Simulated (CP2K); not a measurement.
# Core excitations of nitrosoethylene, part 2 of 2

Aim: the absorption lines of gas-phase nitrosoethylene (C K and N K edges), atom by atom, and how they depend on functional, basis and the core-level correction.

CP2K 2026.2; core excitations of nitrosoethylene by linear-response TDDFT with core-valence separation.

So far. Step 2 (Geometry): The optimisation converged. Bond lengths (Å): C1–C2 1.341, C2–N3 1.448, N3–O4 1.231, C–H 1.089 to 1.091. Step 4 (GW2X correction, C K edge): Against PBEh(45%) in aug-cc-pVDZ, the leading lines move by +6.13 eV (C1, to 286.05) and +6.01 eV (C2, to 286.87).

### Step 5. N K edge, PBEh(45%), aug-cc-pVDZ

Level of this step: core excitations by linear-response TDDFT with core-valence separation, all-electron GAPW, PBEh(45%) (CP2K).

One atom of each bonding pattern is excited: N3 (bonded to C and O).

run.inp reads:

```
&GLOBAL
  PROJECT mol
  RUN_TYPE ENERGY
  PRINT_LEVEL LOW
  PREFERRED_DIAG_LIBRARY SCALAPACK
&END GLOBAL
&FORCE_EVAL
  &DFT
    BASIS_SET_FILE_NAME EMSL_BASIS_SETS
    POTENTIAL_FILE_NAME POTENTIAL
    AUTO_BASIS RI_XAS MEDIUM
    CHARGE 0
    &MGRID
      CUTOFF 300
      REL_CUTOFF 50
      NGRIDS 5
    &END MGRID
    &QS
      METHOD GAPW
    &END QS
    &POISSON
      PERIODIC NONE
      PSOLVER WAVELET
    &END POISSON
    &SCF
      SCF_GUESS RESTART
      EPS_SCF 1.0E-07
      MAX_SCF 60
    &END SCF
    &XC
      &XC_FUNCTIONAL
        &HYB_GGA_XC_PBEH
          _BETA 0.45
        &END HYB_GGA_XC_PBEH
      &END XC_FUNCTIONAL
      &HF
        FRACTION 0.45
        &MEMORY
          MAX_MEMORY 4800
        &END MEMORY
      &END HF
    &END XC
    &XAS_TDP
      &DONOR_STATES
        DEFINE_EXCITED BY_INDEX
        ATOM_LIST 3
        STATE_TYPES 1s
        N_SEARCH 4
        LOCALIZE
      &END DONOR_STATES
      TAMM_DANCOFF T
      N_EXCITED 30
      GRID N 150 200
      &KERNEL
        RI_REGION 3
        &XC_FUNCTIONAL
          &HYB_GGA_XC_PBEH
            _BETA 0.45
          &END HYB_GGA_XC_PBEH
        &END XC_FUNCTIONAL
        &EXACT_EXCHANGE
          FRACTION 0.45
        &END EXACT_EXCHANGE
      &END KERNEL
    &END XAS_TDP
    &LOCALIZE
    &END LOCALIZE
  &END DFT
  &SUBSYS
    &CELL
      ABC 12 12 12
      PERIODIC NONE
    &END CELL
    &TOPOLOGY
      &CENTER_COORDINATES
      &END CENTER_COORDINATES
    &END TOPOLOGY
    &COORD
      C    -0.868880    0.072707   -0.279190
      C     0.173207   -0.471189    0.366650
      N     1.529539    0.006016    0.191568
      O     1.626345    1.200812   -0.086764
      H    -0.720084    0.960392   -0.895301
      H    -1.862804   -0.369672   -0.232948
      H     0.122677   -1.399067    0.935985
    &END COORD
    &KIND C
      BASIS_SET aug-cc-pVDZ
      POTENTIAL ALL
    &END KIND
    &KIND N
      BASIS_SET aug-cc-pVDZ
      POTENTIAL ALL
    &END KIND
    &KIND O
      BASIS_SET aug-cc-pVDZ
      POTENTIAL ALL
    &END KIND
    &KIND H
      BASIS_SET aug-cc-pVDZ
      POTENTIAL ALL
    &END KIND
  &END SUBSYS
&END FORCE_EVAL
```

Command:

```
$ OMP_NUM_THREADS=2 cp2k.psmp -i run.inp -o run.out
```

Numbers of over 12 decimals in the logs are rounded to 6 here.

The log of the run:

```text
 [... SCF ...]
 Total energy:                                              -207.667499
 [...]
  # Start of calculations for donor state of type 1s for atom   3 of kind N
    The following localized MO(s) have been associated with the donor state(s)
    based on the overlap with the components of a minimal STO basis:
                                             Spin   MO index     overlap(sum)
                                                1          2          0.99574
    The next best overlap for spin 1 is 0.00000 for MO with index    1
    Mulliken population analysis retricted to the associated MO(s) yields:
                                                  Spin  MO index     charge
                                                     1         2      0.996
    Calculations done:
    First singlet XAS excitation energy (eV):                394.366249
  !===========================================================================!
  !     End of TDDFPT driven X-rays absorption spectroscopy calculations      !
  !===========================================================================!
 ENERGY| Total FORCE_EVAL ( QS ) energy [hartree]           -207.667499
```

Run time: 10 s. Hardware: 2 threads of Arm Neoverse V2, shared host; peak memory 1.2 GiB.

119 basis functions. The leading line of an atom is its first one with 35 % of the strongest within 2.5 eV of its lowest line over the strength cut. The first lines with a strength over 0.0015, states within 0.01 eV together:

```csv
atom,energy (eV),states,"strength, one atom"
N3 (bonded to C and O),394.37,1,0.0674
,401.05,1,0.0092
,402.44,1,0.0028
,403.32,1,0.0023
,403.53,1,0.0234
,403.86,1,0.0018
,404.41,1,0.0051
```

On this uncorrected scale the thresholds (GW2X ionisation energy less its shift, from the run below) lie at N3 404.0 eV; lines above them are discretised continuum.

Broadened with Gaussians of full width 0.5 eV, alike atoms added (oscillator strength per eV; rows of zeros left out):

```csv
E (eV),sum
393.75,0.002
394.00,0.029
394.25,0.109
394.50,0.103
394.75,0.025
395.00,0.002
400.50,0.001
400.75,0.007
401.00,0.017
401.25,0.011
401.50,0.002
402.00,0.001
402.25,0.004
402.50,0.005
402.75,0.002
403.00,0.005
403.25,0.024
403.50,0.047
403.75,0.029
404.00,0.008
404.25,0.012
404.50,0.030
404.75,0.047
405.00,0.032
405.25,0.010
405.50,0.007
405.75,0.011
406.00,0.012
406.25,0.010
406.50,0.006
406.75,0.021
407.00,0.049
407.25,0.033
407.50,0.010
407.75,0.011
408.00,0.014
408.25,0.009
```

### Step 6. GW2X correction, N K edge

Changed: GW2X switched on. The orbitals of the earlier run with this functional and basis are copied in, so most of the SCF is skipped.

run.inp: that of step 5 with these lines changed.

```diff
@@ -64,2 +64,4 @@
       &END KERNEL
+      &GW2X
+      &END GW2X
     &END XAS_TDP
```

The log of the run:

```text
 [... SCF ...]
 Total energy:                                              -207.667499
 [...]
  # Start of calculations for donor state of type 1s for atom   3 of kind N
    The following localized MO(s) have been associated with the donor state(s)
    based on the overlap with the components of a minimal STO basis:
                                             Spin   MO index     overlap(sum)
                                                1          2          0.99574
[...]
4                        0.000014
      Final GW2X shift for this donor MO (eV):   6.007760
    Calculations done:
    First singlet XAS excitation energy (eV):                400.374009
    Ionization potentials for XPS (GW2X):                    409.972167
  !===========================================================================!
  !     End of TDDFPT driven X-rays absorption spectroscopy calculations      !
  !===========================================================================!
 ENERGY| Total FORCE_EVAL ( QS ) energy [hartree]           -206.686631
```

The job ended after 11 s (2 threads; peak memory 1.2 GiB; 17 s of CPU time).

The closing ENERGY line (-206.687 Ha) differs from the SCF total energy (-207.667 Ha); it is printed after the GW2X step and isn't used here.

Against PBEh(45%) in aug-cc-pVDZ, the leading line moves by +6.00 eV, to 400.37 eV.

```csv
atom,GW2X shift (eV),core ionisation energy (eV),leading line (eV),term value (eV)
N3,6.01,409.97,400.37,9.60
```

### Step 7. Another functional, C K edge

Changed: functional from PBEh(45%) to BHandHLYP.

run.inp reads:

```
&GLOBAL
  PROJECT mol
  RUN_TYPE ENERGY
  PRINT_LEVEL LOW
  PREFERRED_DIAG_LIBRARY SCALAPACK
&END GLOBAL
&FORCE_EVAL
  &DFT
    BASIS_SET_FILE_NAME EMSL_BASIS_SETS
    POTENTIAL_FILE_NAME POTENTIAL
    AUTO_BASIS RI_XAS MEDIUM
    CHARGE 0
    &MGRID
      CUTOFF 300
      REL_CUTOFF 50
      NGRIDS 5
    &END MGRID
    &QS
      METHOD GAPW
    &END QS
    &POISSON
      PERIODIC NONE
      PSOLVER WAVELET
    &END POISSON
    &SCF
      SCF_GUESS ATOMIC
      EPS_SCF 1.0E-07
      MAX_SCF 60
    &END SCF
    &XC
      &XC_FUNCTIONAL
        &HYB_GGA_XC_BHANDHLYP
        &END HYB_GGA_XC_BHANDHLYP
      &END XC_FUNCTIONAL
      &HF
        FRACTION 0.5
        &MEMORY
          MAX_MEMORY 4800
        &END MEMORY
      &END HF
    &END XC
    &XAS_TDP
      &DONOR_STATES
        DEFINE_EXCITED BY_INDEX
        ATOM_LIST 1 2
        STATE_TYPES 1s 1s
        N_SEARCH 4
        LOCALIZE
      &END DONOR_STATES
      TAMM_DANCOFF T
      N_EXCITED 30
      GRID C 150 200
      &KERNEL
        RI_REGION 3
        &XC_FUNCTIONAL
          &HYB_GGA_XC_BHANDHLYP
          &END HYB_GGA_XC_BHANDHLYP
        &END XC_FUNCTIONAL
        &EXACT_EXCHANGE
          FRACTION 0.5
        &END EXACT_EXCHANGE
      &END KERNEL
    &END XAS_TDP
    &LOCALIZE
    &END LOCALIZE
  &END DFT
  &SUBSYS
    &CELL
      ABC 12 12 12
      PERIODIC NONE
    &END CELL
    &TOPOLOGY
      &CENTER_COORDINATES
      &END CENTER_COORDINATES
    &END TOPOLOGY
    &COORD
      C    -0.868880    0.072707   -0.279190
      C     0.173207   -0.471189    0.366650
      N     1.529539    0.006016    0.191568
      O     1.626345    1.200812   -0.086764
      H    -0.720084    0.960392   -0.895301
      H    -1.862804   -0.369672   -0.232948
      H     0.122677   -1.399067    0.935985
    &END COORD
    &KIND C
      BASIS_SET aug-cc-pVDZ
      POTENTIAL ALL
    &END KIND
    &KIND N
      BASIS_SET aug-cc-pVDZ
      POTENTIAL ALL
    &END KIND
    &KIND O
      BASIS_SET aug-cc-pVDZ
      POTENTIAL ALL
    &END KIND
    &KIND H
      BASIS_SET aug-cc-pVDZ
      POTENTIAL ALL
    &END KIND
  &END SUBSYS
&END FORCE_EVAL
```

The log of the run:

```text
 [... SCF ...]
 Total energy:                                              -207.777437
 [...]
  # Start of calculations for donor state of type 1s for atom   1 of kind C
    The following localized MO(s) have been associated with the donor state(s)
    based on the overlap with the components of a minimal STO basis:
                                             Spin   MO index     overlap(sum)
                                                1          4          0.99014
[...]
Mulliken population analysis retricted to the associated MO(s) yields:
                                                  Spin  MO index     charge
                                                     1         3      0.990
    Calculations done:
    First singlet XAS excitation energy (eV):                283.349288
  !===========================================================================!
  !     End of TDDFPT driven X-rays absorption spectroscopy calculations      !
  !===========================================================================!
 ENERGY| Total FORCE_EVAL ( QS ) energy [hartree]           -207.777437
```

Elapsed: 45 s, on 2 threads; peak memory 1.2 GiB.

Against PBEh(45%) in aug-cc-pVDZ, the leading lines move by +2.14 eV (C1, to 282.06) and +2.49 eV (C2, to 283.35); the strength of C1's goes from 0.0497 to 0.0533. The next line of C1 over the strength cut lies 4.72 eV higher, against 4.45.

### Step 8. Another functional, N K edge

Changed: functional from PBEh(45%) to PBE.

run.inp: that of step 5 with these lines changed.

```diff
@@ -25,3 +25,3 @@
     &SCF
-      SCF_GUESS RESTART
+      SCF_GUESS ATOMIC
       EPS_SCF 1.0E-07
@@ -31,12 +31,5 @@
       &XC_FUNCTIONAL
-        &HYB_GGA_XC_PBEH
-          _BETA 0.45
-        &END HYB_GGA_XC_PBEH
+        &PBE
+        &END PBE
       &END XC_FUNCTIONAL
-      &HF
-        FRACTION 0.45
-        &MEMORY
-          MAX_MEMORY 4800
-        &END MEMORY
-      &END HF
     &END XC
@@ -56,9 +49,5 @@
         &XC_FUNCTIONAL
-          &HYB_GGA_XC_PBEH
-            _BETA 0.45
-          &END HYB_GGA_XC_PBEH
+          &PBE
+          &END PBE
         &END XC_FUNCTIONAL
-        &EXACT_EXCHANGE
-          FRACTION 0.45
-        &END EXACT_EXCHANGE
       &END KERNEL
```

The log of the run:

```text
 [... SCF ...]
 Total energy:                                              -207.672786
 [...]
  # Start of calculations for donor state of type 1s for atom   3 of kind N
    The following localized MO(s) have been associated with the donor state(s)
    based on the overlap with the components of a minimal STO basis:
                                             Spin   MO index     overlap(sum)
                                                1          2          0.99343
    The next best overlap for spin 1 is 0.00000 for MO with index    1
    Mulliken population analysis retricted to the associated MO(s) yields:
                                                  Spin  MO index     charge
                                                     1         2      0.993
    Calculations done:
    First singlet XAS excitation energy (eV):                380.139763
  !===========================================================================!
  !     End of TDDFPT driven X-rays absorption spectroscopy calculations      !
  !===========================================================================!
 ENERGY| Total FORCE_EVAL ( QS ) energy [hartree]           -207.672786
```

The job ended after 33 s (2 threads; peak memory 0.95 GiB; 53 s of CPU time).

Against PBEh(45%) in aug-cc-pVDZ, the leading line moves by -14.23 eV, to 380.14 eV; the strength of N3's goes from 0.0674 to 0.0308. The next line of N3 over the strength cut lies 2.99 eV higher, against 6.68.

### Step 9. Another basis, C K edge

Changed: basis from aug-cc-pVDZ to pc-1.

run.inp reads:

```
&GLOBAL
  PROJECT mol
  RUN_TYPE ENERGY
  PRINT_LEVEL LOW
  PREFERRED_DIAG_LIBRARY SCALAPACK
&END GLOBAL
&FORCE_EVAL
  &DFT
    BASIS_SET_FILE_NAME EMSL_BASIS_SETS
    POTENTIAL_FILE_NAME POTENTIAL
    AUTO_BASIS RI_XAS MEDIUM
    CHARGE 0
    &MGRID
      CUTOFF 300
      REL_CUTOFF 50
      NGRIDS 5
    &END MGRID
    &QS
      METHOD GAPW
    &END QS
    &POISSON
      PERIODIC NONE
      PSOLVER WAVELET
    &END POISSON
    &SCF
      SCF_GUESS ATOMIC
      EPS_SCF 1.0E-07
      MAX_SCF 60
    &END SCF
    &XC
      &XC_FUNCTIONAL
        &HYB_GGA_XC_PBEH
          _BETA 0.45
        &END HYB_GGA_XC_PBEH
      &END XC_FUNCTIONAL
      &HF
        FRACTION 0.45
        &MEMORY
          MAX_MEMORY 4800
        &END MEMORY
      &END HF
    &END XC
    &XAS_TDP
      &DONOR_STATES
        DEFINE_EXCITED BY_INDEX
        ATOM_LIST 1 2
        STATE_TYPES 1s 1s
        N_SEARCH 4
        LOCALIZE
      &END DONOR_STATES
      TAMM_DANCOFF T
      N_EXCITED 30
      GRID C 150 200
      &KERNEL
        RI_REGION 3
        &XC_FUNCTIONAL
          &HYB_GGA_XC_PBEH
            _BETA 0.45
          &END HYB_GGA_XC_PBEH
        &END XC_FUNCTIONAL
        &EXACT_EXCHANGE
          FRACTION 0.45
        &END EXACT_EXCHANGE
      &END KERNEL
    &END XAS_TDP
    &LOCALIZE
    &END LOCALIZE
  &END DFT
  &SUBSYS
    &CELL
      ABC 12 12 12
      PERIODIC NONE
    &END CELL
    &TOPOLOGY
      &CENTER_COORDINATES
      &END CENTER_COORDINATES
    &END TOPOLOGY
    &COORD
      C    -0.868880    0.072707   -0.279190
      C     0.173207   -0.471189    0.366650
      N     1.529539    0.006016    0.191568
      O     1.626345    1.200812   -0.086764
      H    -0.720084    0.960392   -0.895301
      H    -1.862804   -0.369672   -0.232948
      H     0.122677   -1.399067    0.935985
    &END COORD
    &KIND C
      BASIS_SET pc-1
      POTENTIAL ALL
    &END KIND
    &KIND N
      BASIS_SET pc-1
      POTENTIAL ALL
    &END KIND
    &KIND O
      BASIS_SET pc-1
      POTENTIAL ALL
    &END KIND
    &KIND H
      BASIS_SET pc-1
      POTENTIAL ALL
    &END KIND
  &END SUBSYS
&END FORCE_EVAL
```

The log of the run:

```text
 [... SCF ...]
 Total energy:                                              -207.589573
 [...]
  # Start of calculations for donor state of type 1s for atom   1 of kind C
    The following localized MO(s) have been associated with the donor state(s)
    based on the overlap with the components of a minimal STO basis:
                                             Spin   MO index     overlap(sum)
                                                1          4          0.99845
[...]
Mulliken population analysis retricted to the associated MO(s) yields:
                                                  Spin  MO index     charge
                                                     1         3      0.999
    Calculations done:
    First singlet XAS excitation energy (eV):                280.486124
  !===========================================================================!
  !     End of TDDFPT driven X-rays absorption spectroscopy calculations      !
  !===========================================================================!
 ENERGY| Total FORCE_EVAL ( QS ) energy [hartree]           -207.589573
```

It took 37 s on 2 threads; peak memory 1 GiB; 57 s of CPU time.

Against PBEh(45%) in aug-cc-pVDZ, the leading lines move by -0.32 eV (C1, to 279.60) and -0.37 eV (C2, to 280.49); the strength of C1's goes from 0.0497 to 0.0528. The next line of C1 over the strength cut lies 4.57 eV higher, against 4.45.

```csv
atom,energy (eV),states,"strength, one atom"
C1 (bonded to C and 2 H),279.60,1,0.0528
,284.17,1,0.0086
,285.33,1,0.0215
,285.90,1,0.0229
"C2 (bonded to C, N and H)",280.49,1,0.0240
,282.69,1,0.0370
,285.43,1,0.0297
,287.02,1,0.0170
```

### Step 10. Another basis, N K edge

Changed: basis from aug-cc-pVDZ to 6-31G*.

run.inp: that of step 5 with these lines changed.

```diff
@@ -25,3 +25,3 @@
     &SCF
-      SCF_GUESS RESTART
+      SCF_GUESS ATOMIC
       EPS_SCF 1.0E-07
@@ -87,3 +87,3 @@
     &KIND C
-      BASIS_SET aug-cc-pVDZ
+      BASIS_SET 6-31G*
       POTENTIAL ALL
@@ -91,3 +91,3 @@
     &KIND N
-      BASIS_SET aug-cc-pVDZ
+      BASIS_SET 6-31G*
       POTENTIAL ALL
@@ -95,3 +95,3 @@
     &KIND O
-      BASIS_SET aug-cc-pVDZ
+      BASIS_SET 6-31G*
       POTENTIAL ALL
@@ -99,3 +99,3 @@
     &KIND H
-      BASIS_SET aug-cc-pVDZ
+      BASIS_SET 6-31G*
       POTENTIAL ALL
```

The log of the run:

```text
 [... SCF ...]
 Total energy:                                              -207.630406
 [...]
  # Start of calculations for donor state of type 1s for atom   3 of kind N
    The following localized MO(s) have been associated with the donor state(s)
    based on the overlap with the components of a minimal STO basis:
                                             Spin   MO index     overlap(sum)
                                                1          2          0.99895
    The next best overlap for spin 1 is 0.00000 for MO with index    1
    Mulliken population analysis retricted to the associated MO(s) yields:
                                                  Spin  MO index     charge
                                                     1         2      0.999
    Calculations done:
    First singlet XAS excitation energy (eV):                394.384199
  !===========================================================================!
  !     End of TDDFPT driven X-rays absorption spectroscopy calculations      !
  !===========================================================================!
 ENERGY| Total FORCE_EVAL ( QS ) energy [hartree]           -207.630406
```

Elapsed: 36 s, on 2 threads; peak memory 1 GiB.

Against PBEh(45%) in aug-cc-pVDZ, the leading line moves by +0.01 eV, to 394.38 eV. The next line of N3 over the strength cut lies 6.82 eV higher, against 6.68.

```csv
atom,energy (eV),states,"strength, one atom"
N3 (bonded to C and O),394.38,1,0.0664
,401.20,1,0.0102
,403.88,1,0.0412
,405.05,1,0.0079
```

### Step 11. The C K edge level by level

```csv
level,exact exchange (%),C1 (eV),C2 (eV)
PBEh(45%),45,279.92,280.86
BHandHLYP,50,282.06,283.35
PBEh(45%) + GW2X,45,286.05,286.87
```

Leading lines.

### Step 12. The N K edge level by level

```csv
level,exact exchange (%),N3 (eV)
PBE,0,380.14
PBEh(45%),45,394.37
PBEh(45%) + GW2X,45,400.37
```

Leading lines.

### Step 13. What came out

```
C 1s ionisation energy, PBEh(45%) + GW2X  : C1 293.24 and C2 293.35 eV
N 1s ionisation energy, PBEh(45%) + GW2X  : N3 409.97 eV
C K edge, leading lines, PBEh(45%) + GW2X : C1 286.05 eV and C2 286.87 eV
N K edge, leading lines, PBEh(45%) + GW2X : N3 400.37 eV
```

**Reading.** At the C K edge the leading line of C1 moves from 279.9 eV (PBEh(45%)) to 282.1 eV (BHandHLYP); with GW2X it lies at 286.1 eV (PBEh(45%)). At PBEh(45%) + GW2X the leading lines run from C1 (bonded to C and 2 H) to C2 (bonded to C, N and H) over 0.82 eV. At the N K edge the leading line of N3 moves from 380.1 eV (PBE) to 394.4 eV (PBEh(45%)); with GW2X it lies at 400.4 eV (PBEh(45%)). Lines are vertical, at one geometry, with no vibrational structure. GW2X ionisation energies and lines can be off by 1 to 2 eV either way, and a good line position may hide errors that cancel. These values hold no scalar relativity, about 0.1 eV for C 1s. Rydberg lines, and the discretised continuum above threshold, depend on the basis and the box.

[Banner, clock and machine lines of the logs are left out without a mark of their own.]

[Logs are printed without paths, hosts, clocks, repeated set-up lines and the standing remarks that a program may print on its own settings, such as how far it seeks lower states.]

[Hosts, paths, dates, database ids (printed as entryN), source tags and the programs' standing remarks are cut or masked in the printed files.]
